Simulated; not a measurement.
# In2O (built on the sites of a database entry of Al2O): following an unstable mode, part 2 of 3

Wanted: the energy along a soft mode of In2O (built on the sites of a database entry of Al2O) and the structure at the end.

DFT PBE+D4, scalar-relativistic, plane waves, PAW.

So far, highest frequency on the path or at a solved wavevector (cm⁻¹): step 2 (response at finite wavevector) 125. Also lowest frequency on the path (cm⁻¹): step 2 -292.

The structure was built from a prototype and need not be the compound's stable phase.

## Step 4: The mode frozen in, largest atomic shift 0.6 Å

The atoms are moved along the unstable eigenvector, the largest shift by 0.6 Å, with the cell fixed.

Contents of input.yaml:

```yaml
crystal:
  lattice:
    - [0.0, -3.1691648939, -3.1691648939]
    - [0.0, 3.1691648939, -3.1691648939]
    - [6.3383297878, 0.0, 0.0]
  atoms:
    - { symbol: In, position: [-0.0021654727, 0.5, 0.75] }
    - { symbol: In, position: [0.5021654727, 0.0, 0.25] }
    - { symbol: In, position: [-0.0021654727, 0.5, 0.25] }
    - { symbol: In, position: [0.5021654727, 0.0, 0.75] }
    - { symbol: O, position: [0.1338725131, 0.0, 0.0] }
    - { symbol: O, position: [0.3661274869, 0.5, 0.5] }
kpoints:
  mp_grid: { grid: [8, 8, 6] }
hamiltonian:
  xc: pbe
  dispersion: d4
scf:
  occupations: { method: methfessel_paxton, width: 0.2 }
output:
  forces: true
  stress: true
  eigenvalues: true
```

Run with:

```
dft run input.yaml --threads 8 --pin off --max-ram 14336MiB --backend cpu --events-out ev --progress --plain --runs-dir out
```

Numbers of over 12 decimals in the logs are rounded to 6 here.

What it wrote:

```text
[...]
Crystal: 6 atoms, lattice volume = 127.319 Å³
Basis set: ecut = 420 eV, 2477 PW (Γ), exchange–correlation on 60×60×90 points (8 copies of the dense FFT grid, shifted against one another)
Bands: 39, of which v1, the nominal top of the filled ones, is band 32 counted from 1 (31 counted from 0)
Symmetry: 8 space group operations
[...]
k-points: 100 of 384
[...]
k-point 0: bands = [... 28 lower, 6.0324, 7.0650, 7.7353, 8.5879, 9.4685, 10.6261, 10.6384, 11.1030, ... 3 higher]
  k-point 1: bands = [... 28 lower, 5.9392, 6.7202, 7.9095, 9.0330, 9.1999, 10.6730, 10.7986, 11.0748, ... 3 higher]
  k-point 2: bands = [... 28 lower, 5.7104, 6.2356, 8.1641, 8.7906, 10.0612, 10.7645, 10.9960, 11.0397, ... 3 higher]
  k-point 99: bands = [... 28 lower, 6.8789, 6.8789, 8.2137, 8.2137, 8.7570, 8.7570, 10.1828, 10.1828, ... 3 higher]
[key lines of the parts left out:]
SCF converged after 6 iterations
Free energy (F): -23524.908480 eV
Fermi energy:    8.879592 eV
P = ⅓ Tr σ = -0.0711 GPa (-0.711 kbar)
```

It took 2.3 s on 8 threads of Intel Xeon Platinum 8488C (Sapphire Rapids), shared host; peak memory 0.83 GiB; 17 s of CPU time.

Numbers from this step:

| Quantity | Value |
| --- | --- |
| pressure | -0.07107 GPa |
| energy from the undistorted cell | -171.0 meV/atom |

The energy, extrapolated to zero smearing, is -171.01 meV/atom against the undistorted cell.

The run ends at a pressure of -0.07 GPa, with forces up to 0.85 eV/Å.

## Step 5: Energy along the mode, all amplitudes (two of the runs are shown above)

An imaginary frequency means negative curvature, so the energy should fall and then rise again as anharmonic terms take over.

This step gave:

```yaml
depth_at_the_lowest_point_sampled: 171.0 meV/atom
largest_atomic_shift_at_that_point: 0.6 Å
```

Table of energy from the parent by largest atomic shift:

```csv
largest atomic shift (Å),energy from the parent (meV/atom)
0.000,0
0.040,-1.18
0.080,-4.77
0.140,-14.9
0.220,-36.6
0.320,-71.1
0.450,-120
0.600,-171
```

Displacement at unit largest shift by atom:

```csv
atom,x (Å),y (Å),z (Å),size
In1,0.000,0.011,0.011,0.016
In2,0.000,-0.011,-0.011,0.016
In3,0.000,0.011,0.011,0.016
In4,0.000,-0.011,-0.011,0.016
O5,0.000,-0.707,-0.707,1.000
O6,0.000,0.707,0.707,1.000
```

The lowest of the steps tried is the last one, at 0.6 Å, 171 meV/atom below the parent; the bottom of the well need not coincide with a step.

## Step 6: Relaxation from the frozen mode

Starting from the lowest point found, all atoms and the cell are let go, so that strain and other modes of the same symmetry can join in.

Changes to input.yaml since step 4:

```diff
@@ -23 +23,6 @@
   eigenvalues: true
+relax:
+  adjacent_minimum: "off"
+  f_tol: 0.002
+  max_steps: 120
+  cell: { stress_tol: 0.03 }
```

What it wrote:

```text
[...]
Crystal: 6 atoms, lattice volume = 127.319 Å³
Basis set: ecut = 420 eV, 2477 PW (Γ), exchange–correlation on 60×60×90 points (8 copies of the dense FFT grid, shifted against one another)
Bands: 39, of which v1, the nominal top of the filled ones, is band 32 counted from 1 (31 counted from 0)
Symmetry: 8 space group operations
[...]
k-points: 100 of 384
[...]
SCF iter   1: F=—  HF=-23524.911521 eV  |F-HF|=—  |Δ(HF+E_count)|=         —  Δρ=4.56e-3  dr2=2.73e-2  ethr=1.77e-3  ⟨swp⟩=6.1  Hψ=15094  notcnv=0
[...]
SCF iter   6: F=-23524.908480 eV  HF=-23524.908480 eV  |F-HF|=6.59e-9  |Δ(HF+E_count)|=   1.29e-6  S|Δr|=    0.00e0  Δρ=5.79e-6  dr2=6.35e-8  ethr=1.56e-10  ⟨swp⟩=9.5  Hψ=18948  notcnv=0
SCF 1 converged in 6 iterations: F = -23524.908480 eV  dr2 = 6.35e-8
[...]
relax step   1: F+E_penalty+E_count = -23524.90847984 eV  Δ(F+E_penalty+E_count) = +0.000e0 eV  max|allowed force component| = 5.980e-1 eV/Å  Δτ_max = 0.0000 Å  P = -0.071 GPa  Ω = 127.319 Å³  (6 SCF iters, dr2 threshold 1.00e-7 eV, accepted)
Crystal: 6 atoms, lattice volume = 127.121 Å³
Basis set: ecut = 420 eV, 2485 PW (Γ), exchange–correlation on 60×60×90 points (8 copies of the dense FFT grid, shifted against one another)
[...]
SCF iter   7: F=-23525.344272 eV  HF=-23525.344272 eV  |F-HF|=1.82e-8  |Δ(HF+E_count)|=   2.62e-8  S|Δr|=    0.00e0  Δρ=5.74e-6  dr2=4.68e-8  ethr=9.37e-10  ⟨swp⟩=8.6  Hψ=16246  notcnv=0
SCF 2 converged in 7 iterations: F = -23525.344272 eV  dr2 = 4.68e-8
relax step   2: F+E_penalty+E_count = -23525.34427181 eV  Δ(F+E_penalty+E_count) = -4.358e-1 eV  max|allowed force component| = 6.123e-1 eV/Å  Δτ_max = 0.1977 Å  P = -1.346 GPa  Ω = 127.121 Å³  energy of the carried Pulay correction = +2.985e-4 eV  (7 SCF iters, dr2 threshold 6.00e-7 eV, accepted)
Crystal: 6 atoms, lattice volume = 128.801 Å³
Basis set: ecut = 420 eV, 2513 PW (Γ), exchange–correlation on 60×60×90 points (8 copies of the dense FFT grid, shifted against one another)
[...]
SCF iter   6: F=-23525.566624 eV  HF=-23525.566624 eV  |F-HF|=1.59e-7  |Δ(HF+E_count)|=   2.03e-6  S|Δr|=    0.00e0  Δρ=1.49e-5  dr2=2.44e-7  ethr=9.37e-10  ⟨swp⟩=7.8  Hψ=18366  notcnv=0
SCF 3 converged in 6 iterations: F = -23525.566624 eV  dr2 = 2.44e-7
[...]
relax step   3: F+E_penalty+E_count = -23525.56662418 eV  Δ(F+E_penalty+E_count) = -2.224e-1 eV  max|allowed force component| = 4.230e-1 eV/Å  Δτ_max = 0.1788 Å  P = -2.227 GPa  Ω = 128.801 Å³  energy of the carried Pulay correction = -2.218e-3 eV  (6 SCF iters, dr2 threshold 6.00e-7 eV, accepted)
[... from here on, the SCF cycles and remarks between the steps are left out ...]
relax step   4: F+E_penalty+E_count = -23525.75393837 eV  Δ(F+E_penalty+E_count) = -1.873e-1 eV  max|allowed force component| = 2.403e-1 eV/Å  Δτ_max = 0.0969 Å  P = -1.847 GPa  Ω = 127.979 Å³  energy of the carried Pulay correction = -9.910e-4 eV  (6 SCF iters, dr2 threshold 6.00e-7 eV, accepted)
relax step   5: F+E_penalty+E_count = -23525.82848399 eV  Δ(F+E_penalty+E_count) = -7.455e-2 eV  max|allowed force component| = 7.780e-2 eV/Å  Δτ_max = 0.0304 Å  P = +0.211 GPa  Ω = 123.007 Å³  energy of the carried Pulay correction = +6.606e-3 eV  (7 SCF iters, dr2 threshold 6.00e-7 eV, accepted)
relax step   6: F+E_penalty+E_count = -23525.83389976 eV  Δ(F+E_penalty+E_count) = -5.416e-3 eV  max|allowed force component| = 2.749e-2 eV/Å  Δτ_max = 0.0264 Å  P = -0.033 GPa  Ω = 122.711 Å³  energy of the carried Pulay correction = +7.068e-3 eV  (6 SCF iters, dr2 threshold 3.78e-7 eV, accepted)
relax step   7: F+E_penalty+E_count = -23525.83495019 eV  Δ(F+E_penalty+E_count) = -1.050e-3 eV  max|allowed force component| = 2.121e-2 eV/Å  Δτ_max = 0.0086 Å  P = +0.068 GPa  Ω = 122.506 Å³  energy of the carried Pulay correction = +7.388e-3 eV  (5 SCF iters, dr2 threshold 2.00e-7 eV, accepted)
relax step   8: F+E_penalty+E_count = -23525.83587150 eV  Δ(F+E_penalty+E_count) = -9.213e-4 eV  max|allowed force component| = 3.741e-3 eV/Å  Δτ_max = 0.0102 Å  P = -0.014 GPa  Ω = 122.384 Å³  energy of the carried Pulay correction = +7.579e-3 eV  (6 SCF iters, dr2 threshold 5.35e-8 eV, accepted)
relax step   9: F+E_penalty+E_count = -23525.83595811 eV  Δ(F+E_penalty+E_count) = -8.662e-5 eV  max|allowed force component| = 2.874e-3 eV/Å  Δτ_max = 0.0016 Å  P = +0.002 GPa  Ω = 122.345 Å³  energy of the carried Pulay correction = +7.640e-3 eV  (6 SCF iters, dr2 threshold 5.35e-9 eV, accepted)
relax step  10: F+E_penalty+E_count = -23525.83599149 eV  Δ(F+E_penalty+E_count) = -3.338e-5 eV  max|allowed force component| = 3.653e-4 eV/Å  Δτ_max = 0.0006 Å  P = -0.000 GPa  Ω = 122.326 Å³  energy of the carried Pulay correction = +7.670e-3 eV  (5 SCF iters, dr2 threshold 5.16e-10 eV, accepted)
relax step  11: F+E_penalty+E_count = -23525.88261737 eV  Δ(F+E_penalty+E_count) = -4.663e-2 eV  max|allowed force component| = 2.021e-3 eV/Å  Δτ_max = 0.0000 Å  P = +0.434 GPa  Ω = 122.326 Å³  stress off target by 1.32e0 GPa  SCF on the basis re-selected at this cell (its energy is not comparable with the rows above)  (8 SCF iters)
relax step  12: F+E_penalty+E_count = -23525.91955729 eV  Δ(F+E_penalty+E_count) = -3.694e-2 eV  max|allowed force component| = 3.664e-2 eV/Å  Δτ_max = 0.0490 Å  P = +0.392 GPa  Ω = 121.150 Å³  energy of the carried Pulay correction = +1.881e-3 eV  (7 SCF iters, dr2 threshold 6.00e-7 eV, accepted)
relax step  13: F+E_penalty+E_count = -23525.99274288 eV  Δ(F+E_penalty+E_count) = -7.319e-2 eV  max|allowed force component| = 8.533e-2 eV/Å  Δτ_max = 0.0826 Å  P = +0.969 GPa  Ω = 119.496 Å³  energy of the carried Pulay correction = +4.599e-3 eV  (7 SCF iters, dr2 threshold 6.00e-7 eV, accepted)
relax step  14: F+E_penalty+E_count = -23526.06705800 eV  Δ(F+E_penalty+E_count) = -7.432e-2 eV  max|allowed force component| = 2.808e-2 eV/Å  Δτ_max = 0.0669 Å  P = +0.320 GPa  Ω = 118.685 Å³  energy of the carried Pulay correction = +5.937e-3 eV  (7 SCF iters, dr2 threshold 6.00e-7 eV, accepted)
relax step  15: F+E_penalty+E_count = -23526.04293118 eV  Δ(F+E_penalty+E_count) = +2.413e-2 eV  max|allowed force component| = 3.618e-1 eV/Å  Δτ_max = 0.0624 Å  P = +2.459 GPa  Ω = 115.931 Å³  energy of the carried Pulay correction = +1.065e-2 eV  (7 SCF iters, dr2 threshold 6.00e-7 eV, rejected (line search))
[...]
relax step  22: F+E_penalty+E_count = -23526.19263297 eV  Δ(F+E_penalty+E_count) = -7.187e-2 eV  max|allowed force component| = 5.166e-3 eV/Å  Δτ_max = 0.0000 Å  P = +0.650 GPa  Ω = 117.824 Å³  stress off target by 2.00e0 GPa  SCF on the basis re-selected at this cell (its energy is not comparable with the rows above)  (9 SCF iters)
relax step  23: F+E_penalty+E_count = -23526.21975024 eV  Δ(F+E_penalty+E_count) = -2.712e-2 eV  max|allowed force component| = 6.037e-2 eV/Å  Δτ_max = 0.0435 Å  P = -0.002 GPa  Ω = 119.107 Å³  energy of the carried Pulay correction = -1.980e-3 eV  (7 SCF iters, dr2 threshold 6.00e-7 eV, accepted)
relax step  24: F+E_penalty+E_count = -23526.20652183 eV  Δ(F+E_penalty+E_count) = +1.323e-2 eV  max|allowed force component| = 2.518e-1 eV/Å  Δτ_max = 0.0521 Å  P = +2.239 GPa  Ω = 118.017 Å³  energy of the carried Pulay correction = -5.418e-4 eV  (7 SCF iters, dr2 threshold 6.00e-7 eV, rejected (line search))
relax step  25: F+E_penalty+E_count = -23526.23227994 eV  Δ(F+E_penalty+E_count) = -1.253e-2 eV  max|allowed force component| = 1.461e-2 eV/Å  Δτ_max = 0.0166 Å  P = +0.137 GPa  Ω = 119.629 Å³  energy of the carried Pulay correction = -2.833e-3 eV  (11 SCF iters, accepted)
relax step  26: F+E_penalty+E_count = -23526.23764822 eV  Δ(F+E_penalty+E_count) = -5.368e-3 eV  max|allowed force component| = 7.148e-3 eV/Å  Δτ_max = 0.0189 Å  P = +0.152 GPa  Ω = 120.226 Å³  energy of the carried Pulay correction = -3.772e-3 eV  (6 SCF iters, dr2 threshold 6.00e-7 eV, accepted)
relax step  27: F+E_penalty+E_count = -23526.23320216 eV  Δ(F+E_penalty+E_count) = +4.446e-3 eV  max|allowed force component| = 8.445e-2 eV/Å  Δτ_max = 0.0170 Å  P = -0.177 GPa  Ω = 122.010 Å³  energy of the carried Pulay correction = -6.385e-3 eV  (7 SCF iters, dr2 threshold 1.84e-7 eV, rejected (line search))
relax step  28: F+E_penalty+E_count = -23526.23761603 eV  Δ(F+E_penalty+E_count) = +3.219e-5 eV  max|allowed force component| = 1.503e-3 eV/Å  Δτ_max = 0.0057 Å  P = +0.031 GPa  Ω = 120.780 Å³  energy of the carried Pulay correction = -4.596e-3 eV  (10 SCF iters, accepted)
relax step  29: F+E_penalty+E_count = -23526.23743899 eV  Δ(F+E_penalty+E_count) = +1.770e-4 eV  max|allowed force component| = 1.340e-4 eV/Å  Δτ_max = 0.0010 Å  P = +0.002 GPa  Ω = 120.916 Å³  energy of the carried Pulay correction = -4.797e-3 eV  (7 SCF iters, dr2 threshold 3.92e-9 eV, accepted)
relax step  30: F+E_penalty+E_count = -23526.25148250 eV  Δ(F+E_penalty+E_count) = -1.404e-2 eV  max|allowed force component| = 2.000e-3 eV/Å  Δτ_max = 0.0000 Å  P = +0.143 GPa  Ω = 120.916 Å³  stress off target by 4.06e-1 GPa  SCF on the basis re-selected at this cell (its energy is not comparable with the rows above)  (8 SCF iters)
relax step  31: F+E_penalty+E_count = -23526.25250728 eV  Δ(F+E_penalty+E_count) = -1.025e-3 eV  max|allowed force component| = 2.375e-3 eV/Å  Δτ_max = 0.0099 Å  P = +0.070 GPa  Ω = 121.755 Å³  energy of the carried Pulay correction = -1.247e-3 eV  (6 SCF iters, dr2 threshold 4.12e-7 eV, accepted)
relax step  32: F+E_penalty+E_count = -23526.25107599 eV  Δ(F+E_penalty+E_count) = +1.431e-3 eV  max|allowed force component| = 1.891e-2 eV/Å  Δτ_max = 0.0063 Å  P = -0.042 GPa  Ω = 122.446 Å³  energy of the carried Pulay correction = -2.306e-3 eV  (7 SCF iters, dr2 threshold 3.44e-8 eV, rejected (line search))
relax step  33: F+E_penalty+E_count = -23526.25228159 eV  Δ(F+E_penalty+E_count) = +2.257e-4 eV  max|allowed force component| = 3.226e-3 eV/Å  Δτ_max = 0.0021 Å  P = +0.016 GPa  Ω = 121.974 Å³  energy of the carried Pulay correction = -1.581e-3 eV  (10 SCF iters, accepted)
relax step  34: F+E_penalty+E_count = -23526.25208246 eV  Δ(F+E_penalty+E_count) = +1.991e-4 eV  max|allowed force component| = 3.990e-4 eV/Å  Δτ_max = 0.0014 Å  P = +0.002 GPa  Ω = 122.121 Å³  energy of the carried Pulay correction = -1.808e-3 eV  (7 SCF iters, dr2 threshold 2.43e-9 eV, accepted)
relax step  35: F+E_penalty+E_count = -23526.25414058 eV  Δ(F+E_penalty+E_count) = -2.058e-3 eV  max|allowed force component| = 3.340e-4 eV/Å  Δτ_max = 0.0000 Å  P = +0.007 GPa  Ω = 122.121 Å³  stress off target by 4.43e-2 GPa  SCF on the basis re-selected at this cell (its energy is not comparable with the rows above)  (6 SCF iters)
relax step  36: F+E_penalty+E_count = -23526.25393633 eV  Δ(F+E_penalty+E_count) = +2.043e-4 eV  max|allowed force component| = 3.667e-3 eV/Å  Δτ_max = 0.0017 Å  P = -0.031 GPa  Ω = 122.284 Å³  energy of the carried Pulay correction = -2.357e-4 eV  (7 SCF iters, dr2 threshold 4.92e-9 eV, accepted)
relax step  37: F+E_penalty+E_count = -23526.25400257 eV  Δ(F+E_penalty+E_count) = -6.624e-5 eV  max|allowed force component| = 2.182e-4 eV/Å  Δτ_max = 0.0003 Å  P = +0.001 GPa  Ω = 122.244 Å³  energy of the carried Pulay correction = -1.765e-4 eV  (5 SCF iters, dr2 threshold 4.91e-9 eV, accepted)
[...]
SCF iter   5: F=-23526.254149 eV  HF=-23526.254149 eV  |F-HF|=7.28e-12  |Δ(HF+E_count)|=  9.46e-11  S|Δr|=    0.00e0  Δρ=6.67e-8  dr2=1.06e-11  ethr=1.00e-12  ⟨swp⟩=4.9  Hψ=15918  notcnv=0
SCF 38 converged in 5 iterations: F = -23526.254149 eV  dr2 = 1.06e-11
relax step  38: F+E_penalty+E_count = -23526.25414851 eV  Δ(F+E_penalty+E_count) = -1.459e-4 eV  max|allowed force component| = 1.845e-4 eV/Å  Δτ_max = 0.0000 Å  P = +0.001 GPa  Ω = 122.244 Å³  stress off target by 5.11e-3 GPa  SCF on the basis re-selected at this cell (its energy is not comparable with the rows above)  (5 SCF iters)
[...]
SCF converged after 5 iterations
[...]
Free energy (F): -23526.254149 eV
[...]
Internal energy: -23526.257137 eV  (E = F + TS)
E sigma→0 (E₀):  -23526.254896 eV
Entropy (-TS):   0.002989 eV (0.498 meV/atom)
Fermi energy:    9.335304 eV
Step filling:    the computed levels leave a gap of 0.0624 eV = 0.3 smearing widths at the electron count; against every level under it full and every level over it empty, smearing changes F+E_penalty+E_count by +1.291 meV and its σ→0 estimate by +0.543 meV
[...]
--- Forces (eV/Å), atoms counted from 1 ---
  atom   1  In     0.00018455     0.00008375     0.00008375
  atom   2  In     0.00018455    -0.00008375    -0.00008375
  atom   3  In    -0.00018455     0.00008375     0.00008375
  atom   4  In    -0.00018455    -0.00008375    -0.00008375
  atom   5  O      0.00000000     0.00007622     0.00007622
  atom   6  O      0.00000000    -0.00007622    -0.00007622
  max |Σ_I F_I| component: 1.39e-17 eV/Å
--- Stress (GPa, compression-positive) ---
       -0.000235       0.000000      -0.000000
        0.000000       0.001722       0.003389
       -0.000000       0.003389       0.001722
  P = ⅓ Tr σ = 0.0011 GPa (0.011 kbar)
--- Band table (eV; the first three rows and the last of 100) ---
  k-point 0: bands = [... 28 lower, 7.0251, 7.3194, 7.8407, 7.8721, 8.3219, 9.1463, 11.5900, 14.1343, ... 3 higher]
  k-point 1: bands = [... 28 lower, 6.5988, 6.9948, 7.9432, 8.3071, 9.1512, 9.6088, 11.9133, 13.5678, ... 3 higher]
  k-point 2: bands = [... 28 lower, 6.6836, 6.9120, 8.2419, 8.3803, 10.4333, 10.8189, 12.6828, 12.9448, ... 3 higher]
  k-point 99: bands = [... 28 lower, 7.4683, 7.4683, 8.2319, 8.2319, 9.5642, 9.5642, 10.7374, 10.7374, ... 3 higher]
--- Relaxed structure (33 steps of the walk, 28 accepted, 5 SCFs on fresh bases) ---
  F+E_penalty+E_count = -23526.25414851 eV   max|allowed force component| = 1.845e-4 eV/Å   (the final SCF, on the basis selected at the relaxed cell)
  cell:  # Å, volume = 122.2439 Å³
    - [0, -4.585197, -4.585197]
    - [0, 2.260329461274, -2.260329461274]
    - [5.897493, 0, 0]
  atoms:
    - { symbol: In, position: [0.00680025, 0.500000, 0.753378] }
    - { symbol: In, position: [0.493200, 0.0, 0.253378] }
    - { symbol: In, position: [0.00680025, 0.500000, 0.246622] }
    - { symbol: In, position: [0.493200, 0.0, 0.746622] }
    - { symbol: O, position: [0.215915, 0.0, 0] }
    - { symbol: O, position: [0.284085, 0.5, 0.5] }
```

The job ended after 1.7 min (8 threads; peak memory 0.91 GiB; 13 min of CPU time).

Step by step (22 of 38):

```csv
step,energy less that of the first step (eV),largest force component (eV/Å),pressure (GPa),volume (Å³)
1,0.0000,0.5980,-0.07,127.32
3,-0.6581,0.4230,-2.23,128.80
5,-0.9200,0.0778,0.21,123.01
6,-0.9254,0.0275,-0.03,122.71
8,-0.9274,0.0037,-0.01,122.38
10,-0.9275,0.0004,0.00,122.33
12,-1.0111,0.0366,0.39,121.15
13,-1.0843,0.0853,0.97,119.50
15,-1.1345,0.3618,2.46,115.93
17,-1.2111,0.0234,-0.01,117.70
19,-1.2091,0.0351,-0.23,118.65
20,-1.2123,0.0020,0.00,117.80
22*,-1.2842,0.0052,0.65,117.82
24,-1.2980,0.2518,2.24,118.02
26,-1.3292,0.0071,0.15,120.23
27,-1.3247,0.0844,-0.18,122.01
29,-1.3290,0.0001,0.00,120.92
31,-1.3440,0.0024,0.07,121.76
33,-1.3438,0.0032,0.02,121.97
34,-1.3436,0.0004,0.00,122.12
36,-1.3455,0.0037,-0.03,122.28
38*,-1.3457,0.0002,0.00,122.24
```

Relaxation steps marked * repeat the geometry before them on a plane-wave basis chosen anew for their cell, so energy and pressure can jump there. Other such steps can lie between the rows shown. Relaxation steps 15, 19, 24, 27, 32 were tried and not accepted.

Forces are held to the 8 operations that the run works with; a distortion that breaks them can't arise in this run.

```csv
cell as run,before,after,change
a (Å),4.482,6.484,+44.7 %
b (Å),4.482,3.197,-28.7 %
c (Å),6.338,5.897,-7.0 %
volume (Å³/atom),21.22,20.37,-4.0 %
```

The atoms that moved most (Å, as changes of fractional coordinates times the final cell):

```csv
atom,dx,dy,dz,length
O5,0.000,-0.376,-0.376,0.532
O6,0.000,0.376,0.376,0.532
In2,0.020,0.041,0.041,0.061
In4,-0.020,0.041,0.041,0.061
In1,0.020,-0.041,-0.041,0.061
In3,-0.020,-0.041,-0.041,0.061
```

Final coordinates:

```cif
data_structure
_symmetry_space_group_name_H-M 'P 1'
_symmetry_Int_Tables_number 1
_cell_length_a 6.4844
_cell_length_b 3.1966
_cell_length_c 5.8975
_cell_angle_alpha 90.000
_cell_angle_beta 90.000
_cell_angle_gamma 90.000
_cell_volume 122.24
loop_
_atom_site_label
_atom_site_type_symbol
_atom_site_fract_x
_atom_site_fract_y
_atom_site_fract_z
_atom_site_occupancy
In1 In 0.00680 0.50000 0.75338 1
In2 In 0.49320 0.00000 0.25338 1
In3 In 0.00680 0.50000 0.24662 1
In4 In 0.49320 0.00000 0.74662 1
O5 O 0.21592 0.00000 0.00000 1
O6 O 0.28408 0.50000 0.50000 1
```

This step gave:

```
pressure        : 0.001069 GPa
volume per atom : 20.37 Å³
```

The distorted start has space group Pmmn; the relaxation ends in Pmmn.

(Continued in part 3 of 3.)

[Logs are printed without paths, hosts, clocks, repeated set-up lines and the standing remarks that a program may print on its own settings, such as how far it seeks lower states.]

[Hosts, paths, dates, database ids (printed as entryN), source tags and the programs' standing remarks are cut or masked in the printed files.]
